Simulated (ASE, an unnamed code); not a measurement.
**What do other settings change for 1/2<111> screw dislocation dipole in a Li-Ta solid solution (120 atoms)?**

The cell holds 120 atoms: 90 Li and 30 Ta. Its edges and angles: a = 33.890 Å, b = 24.504 Å, c = 2.995 Å, α = 93.5°, β = 90.0°, γ = 90.0°. It derives from Li and Ta. Bcc Li lattice (a = 3.4589 Å, the value set for the mixture), x, y, z along [11-2], [-110], [111], 4 x 5 x 1 period; two opposite 1/2<111> screw dislocations along z, half a cell apart on one glide plane, laid by the isotropic elastic field summed over images, cell tilted by half the Burgers vector; 30 of 120 Li sites given to Ta at random (lattice constant by Vegard's rule between Li and Ta); not relaxed, displaced by a Gaussian of 0.02 Å.

Geometry: as in the input.

Reference run: Kohn-Sham DFT, PBE, PAW (set soft_2), plane waves (unnamed code), cutoff 420 eV, k-mesh 1×1×7, methfessel-paxton smearing of 0.15 eV.

| Quantity | Value |
| --- | --- |
| r.m.s. force component | 0.4631 eV/Å |
| pressure | -6.626 GPa |
| spacing of highest filled and lowest empty level | 0.0046 eV |
| SCF cycles | 10 |
| time | 5.2 min on 4 threads of Intel Xeon Platinum 8488C (Sapphire Rapids), shared host |

Variants, in no order:
A. support functions low
B. cutoff 300 eV
C. Γ point alone
D. functional BLYP

Q: Order the variants from the smallest to the largest r.m.s. change of the forces.

B, A, D, C.

| variant | Δ force, r.m.s. (meV/Å) | share of r.m.s. force (%) |
| --- | --- | --- |
| B. cutoff 300 eV | 0.665 | 0.144 |
| A. support functions low | 2 | 0.432 |
| D. functional BLYP | 71.7 | 15.5 |
| C. Γ point alone | 451 | 97.4 |

The cell is under 6 Å thick along one periodic direction, so every atom has periodic images of itself close by, which move with it.

[Hosts, paths, dates, database ids (printed as entryN), source tags and the programs' standing remarks are cut or masked in the printed files.]
